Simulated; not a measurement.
Computed results, one entry a study.

```xyz
9
Lattice="3.415 0.000 0.000 -1.707 2.957 0.000 0.000 0.000 31.305" Properties=species:S:1:pos:R:3 subject="Simulated STM of 1T-GeS2, 3 layers, AA" method="plane-wave DFT, PBE-D3(BJ), built-in PAW; Tersoff-Hamann images (and 2 further levels or steps)" program="unnamed code" settings_of_one_run="cutoff 420 eV, 24×24×1 k-mesh, Fermi-Dirac occupations, smearing width 0.05 eV, surface 1T-GeS2, 3 layers, AA, biases (-0.8, -2, -3, 0.8, 2, 3) V, heights (2.5, 4) Å" cost="4 runs, 4.5 min in all on 2 threads of Arm Neoverse V2, shared host (the runs of this entry)" notes="The program’s warnings: xc potential rough in thin density. Spin-orbit coupling is left out." filled_states_sample_bias_minus_0p8_v_setpoint_the_mean_density_at_2p5_a="corrugation 0.54 Å, highest over S" filled_states_sample_bias_minus_0p8_v_setpoint_the_mean_density_at_4_a="corrugation 0.14 Å, highest over S" filled_states_sample_bias_minus_2_v_setpoint_the_mean_density_at_2p5_a="corrugation 0.54 Å, highest over S" filled_states_sample_bias_minus_2_v_setpoint_the_mean_density_at_4_a="corrugation 0.19 Å, highest over S" filled_states_sample_bias_minus_3_v_setpoint_the_mean_density_at_2p5_a="corrugation 0.49 Å, highest over S" filled_states_sample_bias_minus_3_v_setpoint_the_mean_density_at_4_a="corrugation 0.18 Å, highest over S" empty_states_sample_bias_plus_0p8_v_setpoint_the_mean_density_at_2p5_a="corrugation 0.40 Å, highest 2.0 Å off the nearest upper atom (S)" empty_states_sample_bias_plus_0p8_v_setpoint_the_mean_density_at_4_a="corrugation 0.41 Å, highest 2.0 Å off the nearest upper atom (S)" empty_states_sample_bias_plus_2_v_setpoint_the_mean_density_at_2p5_a="corrugation 0.14 Å, highest 1.5 Å off the nearest upper atom (S)" empty_states_sample_bias_plus_2_v_setpoint_the_mean_density_at_4_a="corrugation 0.24 Å, highest 2.0 Å off the nearest upper atom (S)" empty_states_sample_bias_plus_3_v_setpoint_the_mean_density_at_2p5_a="corrugation 0.090 Å, highest over S" empty_states_sample_bias_plus_3_v_setpoint_the_mean_density_at_4_a="corrugation 0.0098 Å, too flat to name a site"
S     1.707    0.986    8.500
Ge    0.000    0.000    9.897
S     0.000    1.972   11.293
S     1.707    0.986   14.258
Ge    0.000    0.000   15.652
S     0.000    1.972   17.047
S     1.707    0.986   20.012
Ge    0.000    0.000   21.407
S     0.000    1.972   22.805
```

[Logs are printed without paths, hosts, clocks, repeated set-up lines and the standing remarks that a program may print on its own settings, such as how far it seeks lower states.]

[Hosts, paths, dates, database ids (printed as entryN), source tags and the programs' standing remarks are cut or masked in the printed files.]
